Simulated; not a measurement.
Consider Pt wire along [110], 2 atoms a period, Au in place of one Pt.

The cell holds 18 atoms: 17 Pt and 1 Au. Cell: a = 8.785 Å, b = 8.204 Å, c = 22.325 Å, α = 90.0°, β = 90.0°, γ = 90.0°. Regions: held atoms, 12 atoms (12 Pt); free atoms, 6 atoms (5 Pt and 1 Au). Vacuum lies along a and b. The structure's axis is c.

```xyz
18
Lattice="8.7850 0.0000 0.0000 0.0000 8.2040 0.0000 0.0000 0.0000 22.3249" Properties=species:S:1:pos:R:3
Pt    3.4396    3.4321    0.0000
Pt    5.3454    4.7715    1.2403
Pt    3.4396    3.4321    2.4805
Pt    5.3454    4.7715    3.7208
Pt    3.4396    3.4321    4.9611
Pt    5.3454    4.7715    6.2014
Pt    3.9509    2.9191    7.3977
Pt    5.8777    4.1800    8.6312
Pt    3.6991    3.4975    9.8629
Au    5.7763    4.5437   11.2635
Pt    3.8331    2.9345   12.3454
Pt    5.7555    3.8693   13.8137
Pt    3.4396    3.4321   14.8833
Pt    5.3454    4.7715   16.1235
Pt    3.4396    3.4321   17.3638
Pt    5.3454    4.7715   18.6041
Pt    3.4396    3.4321   19.8444
Pt    5.3454    4.7715   21.0846
```

Method: DFT PBE, plane waves, PAW; transmission of a junction in a wire. Run with cutoff 350 eV, 1×1×4 k-mesh, Fermi-Dirac occupations, smearing width 0.05 eV, defect Au in place of one Pt, PAW set soft 2. Spin-orbit coupling is left out.

Q: Predict the transmission against energy.

Each channel passes at most one electron wave, so a value between whole numbers means that at least one channel is partly reflected. The transmission at the Fermi level comes to 3.53.

The transmission, one spin by energy, zero at the Fermi level:

```
energy (eV)  transmission, one spin
      -1.26                    3.25
      -1.19                    3.40
      -1.12                    3.58
      -1.08                    3.62
      -1.05                    2.96
      -0.98                    3.61
      -0.91                    3.57
      -0.84                    3.52
      -0.77                    3.05
      -0.70                    2.79
      -0.63                    2.73
      -0.59                    2.55
      -0.53                    2.31
      -0.46                    2.25
      -0.39                    2.21
      -0.32                    2.53
      -0.24                    2.62
      -0.17                    2.66
      -0.10                    3.40
      -0.04                    3.52
       0.00                    3.53
       0.04                    3.52
       0.10                    3.20
       0.17                    2.97
       0.24                    2.75
       0.32                    2.50
       0.39                    2.38
       0.46                    2.31
       0.53                    2.23
       0.59                    2.14
       0.63                    2.09
       0.70                    2.07
       0.77                    2.04
       0.84                    2.00
       0.91                    1.96
       0.98                    1.93
       1.05                    1.90
       1.12                    1.89
       1.19                    1.89
       1.26                    1.88
```

The run (SCF, transmission and DOS, PBE, Pt17Au, 18 atoms, k-mesh 1×1×4, cutoff 350 eV) took 99 s on 4 threads of Arm Neoverse V1, shared host.

[Logs are printed without paths, hosts, clocks, repeated set-up lines and the standing remarks that a program may print on its own settings, such as how far it seeks lower states.]

[Hosts, paths, dates, database ids (printed as entryN), source tags and the programs' standing remarks are cut or masked in the printed files.]
